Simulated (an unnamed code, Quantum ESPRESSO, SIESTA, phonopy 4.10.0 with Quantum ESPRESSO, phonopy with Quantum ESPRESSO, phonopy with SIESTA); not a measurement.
# Ba3Mg (Fm-3m): frozen phonons in the unit cell

Is this structure of Ba3Mg (Fm-3m) stable at the zone centre, and do the programs agree?

Calculated with Quantum ESPRESSO 7.5; DFT LDA, plane waves, GBRV ultrasoft pseudopotentials (first level).

The structure was built from a prototype and need not be the compound's stable phase.

## 1. Set-up

It takes space group Fm-3m (No. 225, cubic). Conventional cell: a = 9.337 Å, b = 9.337 Å, c = 9.337 Å, α = 90.00°, β = 90.00°, γ = 90.00°. Nearest to Mg lie 8 Ba at 4.04 Å. Nearest to Ba lie 8 Ba at 4.04 Å. Nearest to Ba lie 4 Mg at 4.04 Å and 4 Ba at 4.04 Å. Farther neighbours are not listed.

## 2. A first look

A cheap run with smearing and empty bands tells whether the crystal has a gap, which sets the smearing width and the k meshes later on.

This step: DFT LDA, scalar-relativistic, plane waves, PAW; PAW set soft_1 (unnamed code).

input.yaml

```yaml
crystal:
  lattice:
    - [-4.66866128, 0.0, 4.66866128]
    - [0.0, 4.66866128, 4.66866128]
    - [-4.66866128, 4.66866128, 0.0]
  atoms:
    - { symbol: Mg, position: [0.0, 0.0, 0.0] }
    - { symbol: Ba, position: [0.5, 0.5, 0.5] }
    - { symbol: Ba, position: [0.75, 0.75, 0.75] }
    - { symbol: Ba, position: [0.25, 0.25, 0.25] }
kpoints:
  mp_grid: { grid: [4, 4, 4] }
hamiltonian:
  xc: lda
  pseudopotentials: { kind: paw, paw: { folder: soft_1 }, xc_functional: pbe }
scf:
  occupations: { method: gaussian, width: 0.1 }
output:
  forces: true
  stress: true
  eigenvalues: true
```

Started as:

```bash
$ dft run input.yaml --threads 4 --pin off --max-ram 9216MiB --backend cpu --events-out ev --progress --plain --runs-dir out
```

Numbers of over 12 decimals in the logs are rounded to 6 here.

The program printed:

```text
Engine: dft, aarch64-unknown-linux-gnu
Pseudopotentials: kind: paw
Pseudopotential: Mg, paw, valence charge 10, recommended cutoff 420 eV (normal), soft_1/Mg.paw
Pseudopotential: Ba, paw, valence charge 10, recommended cutoff 420 eV (normal), soft_1/Ba.paw
Functional definition: SPW92
  exchange = slater_x
  correlation = pw_c
Crystal: 4 atoms, lattice volume = 203.520 Å³
Basis set: ecut = 420 eV, 3943 PW (Γ)
Bands: 24, of which v1, the nominal top of the filled ones, is band 20 counted from 1 (19 counted from 0)
Symmetry: 48 space group operations
Space group: Fm-3m (ITA 225), of the structure as read, at distance tolerance 5.9e-5 Å
k-points: 8 of 64
Non-local potential: Mg, projectors of the file, l = 0: 3, l = 1: 2, l = 2: 1
Non-local potential: Ba, projectors of the file, l = 0: 3, l = 1: 2, l = 2: 2, l = 3: 2
PAW form: soft (Blöchl's): semilocal exchange-correlation on the pseudo side does not see the compensation charge
[...]
E_smearing   = -0.059096  (= −TS)
  E_closure    = -0.000000  (closes the sum)
  Σ components = -19240.368982   (vs F -19240.368982, Δ=0.00e0)
--- Forces (eV/Å), atoms counted from 1 ---
  atom   1  Mg    -0.00000000    -0.00000000    -0.00000000
  atom   2  Ba    -0.00000000    -0.00000000    -0.00000000
  atom   3  Ba     0.00000000     0.00000000    -0.00000000
  atom   4  Ba     0.00000000     0.00000000    -0.00000000
  max |Σ_I F_I| component: 3.24e-17 eV/Å
--- Stress (GPa, compression-positive) ---
       -1.716047       0.000000       0.000000
        0.000000      -1.716047      -0.000000
        0.000000       0.000000      -1.716047
  P = ⅓ Tr σ = -1.7160 GPa (-17.160 kbar)
--- Band table (eV; the first three rows and the last of 8) ---
  k-point 0: bands = [... 16 lower, 2.3450, 5.5111, 5.5111, 5.7493, 5.7493, 5.7493, 6.9401, 6.9401]
  k-point 1: bands = [... 16 lower, 2.7650, 5.0468, 5.4424, 5.4424, 6.2556, 6.2556, 6.4045, 6.8424]
  k-point 2: bands = [... 16 lower, 3.4465, 4.3367, 5.5353, 5.5353, 6.2823, 6.5489, 6.5489, 6.9627]
  k-point 7: bands = [... 16 lower, 3.5420, 4.9224, 4.9224, 5.4538, 6.0093, 6.6309, 6.6309, 6.8045]
[key lines of the parts left out:]
SCF converged after 8 iterations
Free energy (F): -19240.368982 eV
Fermi energy:    5.868403 eV
```

Run time: 0.87 s. Hardware: 4 threads of Arm Neoverse V1, shared host; peak memory 0.45 GiB; 2.7 s of CPU time.

Worked out from the results:

- pressure: -1.716 GPa
- volume per atom: 50.88 Å³
- gap on the k-mesh: 0 eV

No gap opens on this mesh, so smearing is kept; the start stands at -1.7 GPa.

## 3. Relaxing the cell, Quantum ESPRESSO LDA

A level has its own equilibrium cell, which is sought here; levels that aren't relaxed below take the first one's cell. Plane waves with GBRV ultrasoft potentials: the basis doesn't move with the atoms and converges with the cutoff.

This step: DFT LDA, plane waves, GBRV ultrasoft pseudopotentials (Quantum ESPRESSO 7.5).

relax.py

```python
import os
import numpy as np
from ase.io import read, write
from ase.calculators.espresso import Espresso, EspressoProfile
from ase.constraints import FixSymmetry
from ase.optimize import BFGS
from ase.filters import FrechetCellFilter

def calculator(label):
    return Espresso(profile=EspressoProfile(command='mpirun -n 4 pw.x -nk 4', pseudo_dir=os.path.abspath('pseudo')), directory=label,
                    pseudopotentials={'Mg': 'Mg.upf', 'Ba': 'Ba.upf'}, kpts=(8, 8, 8),
                    input_data=dict(ecutwfc=61.0, ecutrho=366.0, occupations='smearing', smearing='fd', degauss=0.00735, conv_thr=1e-10,
                                    mixing_beta=0.7, electron_maxstep=200, tprnfor=True, tstress=True, disk_io='none'))

atoms = read('POSCAR')
atoms.set_constraint(FixSymmetry(atoms, symprec=1e-3))
atoms.calc = calculator('relax')
opt = BFGS(FrechetCellFilter(atoms), trajectory='relax.traj')
if not opt.run(fmax=0.002, steps=80):
    raise RuntimeError('relaxation not converged')
print('cell', atoms.cell.cellpar().round(4), 'volume per atom', round(atoms.get_volume() / len(atoms), 4))
```

POSCAR

```
Mg Ba
 1.0000000000000000
    -4.6686612800000002    0.0000000000000000    4.6686612800000002
     0.0000000000000000    4.6686612800000002    4.6686612800000002
    -4.6686612800000002    4.6686612800000002    0.0000000000000000
 Mg  Ba 
   1   3
Direct
 -0.0000000000000000  0.0000000000000000 -0.0000000000000000
  0.5000000000000000  0.5000000000000000  0.5000000000000000
  0.7500000000000000  0.7500000000000000  0.7500000000000000
  0.2500000000000000  0.2500000000000000  0.2500000000000000
```

Started as:

```bash
$ python relax.py
```

The program printed:

```text
[clock times left out]
Step          Energy          fmax
BFGS:    0    -4572.740560        0.550546
BFGS:    1    -4572.753212        0.534816
BFGS:    2    -4572.950350        0.135306
BFGS:    3    -4572.962877        0.001254
cell [ 6.1629  6.1629  6.1629 60.     60.     60.    ] volume per atom 41.3788
```

Hardware: 4 MPI ranks.

The steps of the relaxation:

| step | energy less that of the first step (eV) | volume (Å³) |
| --- | --- | --- |
| 1 | 0.0000 | 203.52 |
| 2 | -0.0127 | 202.32 |
| 3 | -0.2098 | 174.14 |
| 4 | -0.2223 | 165.52 |

| conventional cell, symmetrised | before | after | change |
| --- | --- | --- | --- |
| a (Å) | 9.337 | 8.716 | -6.7 % |
| b (Å) | 9.337 | 8.716 | -6.7 % |
| c (Å) | 9.337 | 8.716 | -6.7 % |
| volume (Å³/atom) | 50.88 | 41.38 | -18.7 % |

The relaxed structure:

```xyz
4
Lattice="-4.3578 0.0000 4.3578 0.0000 4.3578 4.3578 -4.3578 4.3578 0.0000" Properties=species:S:1:pos:R:3 pbc="T T T"
Mg    0.0000    0.0000    0.0000
Ba   -4.3578    4.3578    4.3578
Ba   -6.5367    6.5367    6.5367
Ba   -2.1789    2.1789    2.1789
```

Numbers from this step:

- volume per atom: 41.38 Å³

The cutoff is raised for this step, since the stress converges more slowly than the forces and a low one would shrink the cell.

## 4. Forces on displaced atoms, Quantum ESPRESSO LDA (own cell)

At the zone centre all cells move alike, so single atoms of the unit cell are moved, by 0.03 Å along the few directions that symmetry leaves unlike.

forces.py

```python
import os
import numpy as np
from ase.io import read, write
from ase.calculators.espresso import Espresso, EspressoProfile
from glob import glob

def calculator(label):
    return Espresso(profile=EspressoProfile(command='mpirun -n 4 pw.x -nk 4', pseudo_dir=os.path.abspath('pseudo')), directory=label,
                    pseudopotentials={'Mg': 'Mg.upf', 'Ba': 'Ba.upf'}, kpts=(8, 8, 8),
                    input_data=dict(ecutwfc=45.0, ecutrho=270.0, occupations='smearing', smearing='fd', degauss=0.00735, conv_thr=1e-10,
                                    mixing_beta=0.7, electron_maxstep=200, tprnfor=True, tstress=False, disk_io='none'))

forces = []
for name in sorted(glob('POSCAR-*')):
    atoms = read(name, format='vasp')
    atoms.calc = calculator(name.replace('POSCAR', 'disp'))
    forces.append(atoms.get_forces())
    print(name, 'energy', round(atoms.get_potential_energy(), 6), 'eV  largest force', round(float(abs(forces[-1]).max()), 5), 'eV/A', flush=True)
np.save('forces.npy', np.array(forces))
```

POSCAR

```
Mg Ba
 1.0000000000000000
    -4.3578207999999972    0.0000000000000000    4.3578207999999972
     0.0000000000000000    4.3578207999999972    4.3578207999999972
    -4.3578207999999972    4.3578207999999972    0.0000000000000000
 Mg  Ba 
   1   3
Direct
 -0.0000000000000000  0.0000000000000000 -0.0000000000000000
  0.5000000000000000  0.5000000000000000  0.5000000000000000
  0.7500000000000000  0.7500000000000000  0.7500000000000000
  0.2500000000000000  0.2500000000000000  0.2500000000000000
```

displace.py

```python
import phonopy
from phonopy.interface.calculator import read_crystal_structure, write_supercells_with_displacements

cell, info = read_crystal_structure('POSCAR', interface_mode='vasp')
ph = phonopy.Phonopy(cell, supercell_matrix=[1, 1, 1], primitive_matrix='P')
ph.generate_displacements(distance=0.03)
write_supercells_with_displacements('vasp', ph.supercell, ph.supercells_with_displacements)
ph.save('phonopy_disp.yaml')
print(len(ph.supercells_with_displacements), 'displaced supercells of', len(ph.supercell), 'atoms')
```

Started as:

```bash
$ python displace.py
$ python forces.py
```

The program printed:

```text
POSCAR-001 energy -4572.952876 eV  largest force 0.02738 eV/A
POSCAR-002 energy -4572.952865 eV  largest force 0.02609 eV/A
POSCAR-003 energy -4572.952512 eV  largest force 0.04173 eV/A
```

The largest force components lie between 0.026 and 0.042 eV/Å. The forces are taken at 45 Ry, well under the cutoff of the relaxation, so they carry a larger basis error.

## 5. From forces to phonons, Quantum ESPRESSO LDA (own cell)

Forces over shifts give the constants, symmetry fills in the rest, and the drift of the forces is removed so that the acoustic modes vanish at Γ.

phonons.py

```python
import numpy as np
import phonopy

ph = phonopy.load('phonopy_disp.yaml', produce_fc=False, is_nac=False)
f = np.load('forces.npy')
ph.forces = f - f.mean(axis=1, keepdims=True)
ph.produce_force_constants()
ph.symmetrize_force_constants()
ph.run_qpoints([[0, 0, 0]])
print('THz', np.round(ph.qpoints.frequencies[0], 3))
ph.set_irreps([0, 0, 0], degeneracy_tolerance=0.05)
ph.show_irreps()
```

Started as:

```bash
$ python phonons.py
```

The program printed:

```text
THz [-0.     0.     0.     1.746  1.746  1.746  2.123  2.123  2.123  3.822
  3.822  3.822]

-------------------------------
  Irreducible representations
-------------------------------
q-point: [0. 0. 0.]
Point group: m-3m
Point group at q-point: m-3m

Original rotation matrices:

     1         2         3         4         5         6
 --------  --------  --------  --------  --------  --------
  1  0  0  -1  0  0   1  1  1  -1 -1 -1   0  1  0   0 -1  0
  0  1  0   0 -1  0   0  0 -1   0  0  1   1  0  0  -1  0  0
  0  0  1   0  0 -1  -1  0  0   1  0  0  -1 -1 -1   1  1  1

     7         8         9        10        11        12
 --------  --------  --------  --------  --------  --------
  0  0 -1   0  0  1   0  0  1   0  0 -1  -1  0  0   1  0  0
  1  1  1  -1 -1 -1  -1 -1 -1   1  1  1   0 -1  0   0  1  0
  0 -1  0   0  1  0   1  0  0  -1  0  0   1  1  1  -1 -1 -1

    13        14        15        16        17        18
 --------  --------  --------  --------  --------  --------
 -1 -1 -1   1  1  1   0 -1  0   0  1  0   0  0  1   0  0 -1
  0  0  1   0  0 -1  -1  0  0   1  0  0   0  1  0   0 -1  0
  0  1  0   0 -1  0   0  0 -1   0  0  1  -1 -1 -1   1  1  1

    19        20        21        22        23        24
 --------  --------  --------  --------  --------  --------
 -1  0  0   1  0  0  -1 -1 -1   1  1  1   0 -1  0   0  1  0
  0  0 -1   0  0  1   1  0  0  -1  0  0   1  1  1  -1 -1 -1
  0 -1  0   0  1  0   0  0  1   0  0 -1  -1  0  0   1  0  0

    25        26        27        28        29        30
 --------  --------  --------  --------  --------  --------
  1  0  0  -1  0  0   1  1  1  -1 -1 -1   0  1  0   0 -1  0
 -1 -1 -1   1  1  1   0 -1  0   0  1  0   0  0  1   0  0 -1
  0  1  0   0 -1  0   0  0 -1   0  0  1   1  0  0  -1  0  0

    31        32        33        34        35        36
 --------  --------  --------  --------  --------  --------
  0  0 -1   0  0  1  -1 -1 -1   1  1  1   0 -1  0   0  1  0
[...]
37        38        39        40        41        42
 --------  --------  --------  --------  --------  --------
[...]
43        44        45        46        47        48
 --------  --------  --------  --------  --------  --------
[...]
Transformation matrix:

-0.500  0.000 -0.500
 0.000  0.500  0.500
 0.500  0.500  0.000

Rotation matrices after transformation matrix:

     E         i        C4        S4       C4^2       sgh
 --------  --------  --------  --------  --------  --------
[...]
C4        S4       C4^2       sgh       C2        sgd
 --------  --------  --------  --------  --------  --------
[...]
C4^2       sgh       C2        sgd       C3        S6
 --------  --------  --------  --------  --------  --------
[...]
C2        sgd       C3        S6        C4        S4
 --------  --------  --------  --------  --------  --------
[...]
C3        S6        C2        sgd       C3        S6
 --------  --------  --------  --------  --------  --------
[...]
C4        S4        C3        S6        C4        S4
 --------  --------  --------  --------  --------  --------
[...]
0  1  0   0 -1  0   0  0  1   0  0 -1   0  0  1   0  0 -1
  1  0  0  -1  0  0   1  0  0  -1  0  0   0 -1  0   0  1  0

    C3        S6        C2        sgd       C3        S6
 --------  --------  --------  --------  --------  --------
  0 -1  0   0  1  0  -1  0  0   1  0  0   0 -1  0   0  1  0
  0  0  1   0  0 -1   0  0  1   0  0 -1   0  0 -1   0  0  1
 -1  0  0   1  0  0   0  1  0   0 -1  0   1  0  0  -1  0  0

    C2        sgd       C3        S6        C4        S4
 --------  --------  --------  --------  --------  --------
 -1  0  0   1  0  0   0  1  0   0 -1  0   1  0  0  -1  0  0
  0  0 -1   0  0  1   0  0 -1   0  0  1   0  0 -1   0  0  1
  0 -1  0   0  1  0  -1  0  0   1  0  0   0  1  0   0 -1  0

Character table:

  1 (   0.000): T1u
    ( 3,   0.0) ( 3, 180.0) ( 1,   0.0) ( 1, 180.0) ( 1, 180.0) ( 1,   0.0)
    ( 1,   0.0) ( 1, 180.0) ( 1, 180.0) ( 1,   0.0) ( 1, 180.0) ( 1,   0.0)
    ( 1, 180.0) ( 1,   0.0) ( 1, 180.0) ( 1,   0.0) ( 0,   0.0) ( 0,   0.0)
    ( 1, 180.0) ( 1,   0.0) ( 0,   0.0) ( 0,   0.0) ( 1,   0.0) ( 1, 180.0)
    ( 0,   0.0) ( 0,   0.0) ( 1, 180.0) ( 1,   0.0) ( 0,   0.0) ( 0,   0.0)
    ( 1,   0.0) ( 1, 180.0) ( 0,   0.0) ( 0,   0.0) ( 1,   0.0) ( 1, 180.0)
    ( 0,   0.0) ( 0,   0.0) ( 1, 180.0) ( 1,   0.0) ( 0,   0.0) ( 0,   0.0)
    ( 1, 180.0) ( 1,   0.0) ( 0,   0.0) ( 0,   0.0) ( 1,   0.0) ( 1, 180.0)

  4 (   1.746): T1u
    ( 3,   0.0) ( 3, 180.0) ( 1,   0.0) ( 1, 180.0) ( 1, 180.0) ( 1,   0.0)
    ( 1,   0.0) ( 1, 180.0) ( 1, 180.0) ( 1,   0.0) ( 1, 180.0) ( 1,   0.0)
    ( 1, 180.0) ( 1,   0.0) ( 1, 180.0) ( 1,   0.0) ( 0,   0.0) ( 0,   0.0)
    ( 1, 180.0) ( 1,   0.0) ( 0,   0.0) ( 0,   0.0) ( 1,   0.0) ( 1, 180.0)
    ( 0,   0.0) ( 0,   0.0) ( 1, 180.0) ( 1,   0.0) ( 0,   0.0) ( 0,   0.0)
    ( 1,   0.0) ( 1, 180.0) ( 0,   0.0) ( 0,   0.0) ( 1,   0.0) ( 1, 180.0)
    ( 0,   0.0) ( 0,   0.0) ( 1, 180.0) ( 1,   0.0) ( 0,   0.0) ( 0,   0.0)
    ( 1, 180.0) ( 1,   0.0) ( 0,   0.0) ( 0,   0.0) ( 1,   0.0) ( 1, 180.0)

  7 (   2.123): T2g
[...]
10 (   3.822): T1u
    ( 3,   0.0) ( 3, 180.0) ( 1,   0.0) ( 1, 180.0) ( 1, 180.0) ( 1,   0.0)
    ( 1,   0.0) ( 1, 180.0) ( 1, 180.0) ( 1,   0.0) ( 1, 180.0) ( 1,   0.0)
    ( 1, 180.0) ( 1,   0.0) ( 1, 180.0) ( 1,   0.0) ( 0,   0.0) ( 0,   0.0)
    ( 1, 180.0) ( 1,   0.0) ( 0,   0.0) ( 0,   0.0) ( 1,   0.0) ( 1, 180.0)
    ( 0,   0.0) ( 0,   0.0) ( 1, 180.0) ( 1,   0.0) ( 0,   0.0) ( 0,   0.0)
    ( 1,   0.0) ( 1, 180.0) ( 0,   0.0) ( 0,   0.0) ( 1,   0.0) ( 1, 180.0)
    ( 0,   0.0) ( 0,   0.0) ( 1, 180.0) ( 1,   0.0) ( 0,   0.0) ( 0,   0.0)
    ( 1, 180.0) ( 1,   0.0) ( 0,   0.0) ( 0,   0.0) ( 1,   0.0) ( 1, 180.0)
```

Numbers from this step:

```
highest optical zone-centre mode (no LO-TO term) : 127.5 cm⁻¹
lowest optical zone-centre mode                  : 58.24 cm⁻¹
```

No LO-TO term; unit eigenvectors of the mass-weighted matrix. Modes at Γ, with each element's share of the kinetic energy:

| mode | frequency (cm⁻¹) | symmetry | Mg % | Ba % |
| --- | --- | --- | --- | --- |
| 1 | 0.0 | T1u | 6 | 94 |
| 2 | 0.0 | T1u | 6 | 94 |
| 3 | 0.0 | T1u | 6 | 94 |
| 4 | 58.2 | T1u | 7 | 93 |
| 5 | 58.2 | T1u | 7 | 93 |
| 6 | 58.2 | T1u | 7 | 93 |
| 7 | 70.8 | T2g | 0 | 100 |
| 8 | 70.8 | T2g | 0 | 100 |
| 9 | 70.8 | T2g | 0 | 100 |
| 10 | 127.5 | T1u | 87 | 13 |
| 11 | 127.5 | T1u | 87 | 13 |
| 12 | 127.5 | T1u | 87 | 13 |

Displacements in mode 6 (58.2 cm⁻¹), the largest set to 1:
```
Mg1 -0.02  0.00 -0.77
Ba2  0.03  0.00  1.00
Ba3 -0.01  0.00 -0.43
Ba4 -0.01  0.00 -0.43
```

Displacements in mode 11 (127.5 cm⁻¹), the largest set to 1:
```
Mg1  0.00  0.00  1.00
Ba2  0.00  0.00  0.04
Ba3  0.00  0.00 -0.11
Ba4  0.00  0.00 -0.11
```

The lowest optical mode at Γ lies at 58 cm⁻¹.

## 6. Relaxing the cell, SIESTA LDA SZP

A level has its own equilibrium cell, which is sought here; levels that aren't relaxed below take the first one's cell. Strictly confined atomic orbitals (SZP) keep the basis small; forces then carry an error of the basis and a ripple from the real-space grid.

This step: DFT LDA, numerical atomic orbitals (SZP), PseudoDojo norm-conserving pseudopotentials converted to PSML (SIESTA 5.4.2).

relax.py

```python
import os
import numpy as np
from ase.io import read, write
from ase.units import Rydberg
from ase.calculators.siesta import Siesta
from ase.calculators.siesta.parameters import Species
from ase.constraints import FixSymmetry
from ase.optimize import BFGS
from ase.filters import FrechetCellFilter

def calculator(label):
    return Siesta(label='siesta', directory=label, command='mpirun -n 4 siesta < PREFIX.fdf > PREFIX.out', xc='PW92', basis_set='SZP',
                  energy_shift=0.01 * Rydberg, mesh_cutoff=800 * Rydberg, spin='non-polarized', pseudo_path=os.path.abspath('pseudo'), symlink_pseudos=True,
                  species=[Species(symbol=e, basis_set='SZP', pseudopotential=e + '.psml') for e in ['Mg', 'Ba']],
                  fdf_arguments={'kgrid.MonkhorstPack': ['8 0 0 0.0', '0 8 0 0.0', '0 0 8 0.0'], 'SCF.DM.Tolerance': 1e-6, 'MaxSCFIterations': 200, 'SCF.MustConverge': True,
                                 'ElectronicTemperature': '0.1 eV', 'SCF.Mixer.Weight': 0.2, 'SCF.Mixer.History': 8, 'Diag.ParallelOverK': True,
                                 'Grid.CellSampling': ['0.5 0.5 0.0', '0.5 0.0 0.5', '0.0 0.5 0.5']})

atoms = read('POSCAR')
atoms.set_constraint(FixSymmetry(atoms, symprec=1e-3))
atoms.calc = calculator('relax')
opt = BFGS(FrechetCellFilter(atoms), trajectory='relax.traj')
if not opt.run(fmax=0.002, steps=80):
    raise RuntimeError('relaxation not converged')
print('cell', atoms.cell.cellpar().round(4), 'volume per atom', round(atoms.get_volume() / len(atoms), 4))
```

POSCAR is that of step 4.

Started as:

```bash
$ python relax.py
```

The program printed:

```text
[clock times left out]
Step          Energy          fmax
BFGS:    0    -3902.092089        3.546374
BFGS:    1    -3902.602269        3.169606
BFGS:    2    -3904.083348        1.803298
BFGS:    3    -3904.811612        0.669379
BFGS:    4    -3904.953833        0.159085
BFGS:    5    -3904.964075        0.030586
BFGS:    6    -3904.964470        0.001373
cell [ 7.1859  7.1859  7.1859 60.     60.     60.    ] volume per atom 65.5944
```

Step by step:

| step | energy less that of the first step (eV) | volume (Å³) |
| --- | --- | --- |
| 1 | 0.0000 | 165.52 |
| 2 | -0.5102 | 171.93 |
| 3 | -1.9913 | 199.75 |
| 4 | -2.7195 | 232.07 |
| 5 | -2.8617 | 253.56 |
| 6 | -2.8720 | 260.66 |
| 7 | -2.8724 | 262.38 |

| cell as run | before | after | change |
| --- | --- | --- | --- |
| a (Å) | 6.163 | 7.186 | +16.6 % |
| b (Å) | 6.163 | 7.186 | +16.6 % |
| c (Å) | 6.163 | 7.186 | +16.6 % |
| volume (Å³/atom) | 41.38 | 65.59 | +58.5 % |

Final coordinates:

```xyz
4
Lattice="-5.0812 0.0000 5.0812 0.0000 5.0812 5.0812 -5.0812 5.0812 0.0000" Properties=species:S:1:pos:R:3 pbc="T T T"
Mg    0.0000    0.0000    0.0000
Ba   -5.0812    5.0812    5.0812
Ba   -7.6218    7.6218    7.6218
Ba   -2.5406    2.5406    2.5406
```

Worked out from the results:

| Property | Result |
| --- | --- |
| volume per atom | 65.59 Å³ |

Its volume is 58.5 % above that of the first level, more than one functional should allow: the basis or the potentials of one of the two are at fault.

(Continued in part 2 of 2.)

[Host names and launcher messages were left out of these logs when they were recorded.]

[Logs are printed without paths, hosts, clocks, repeated set-up lines and the standing remarks that a program may print on its own settings, such as how far it seeks lower states.]

[Hosts, paths, dates, database ids (printed as entryN), source tags and the programs' standing remarks are cut or masked in the printed files.]
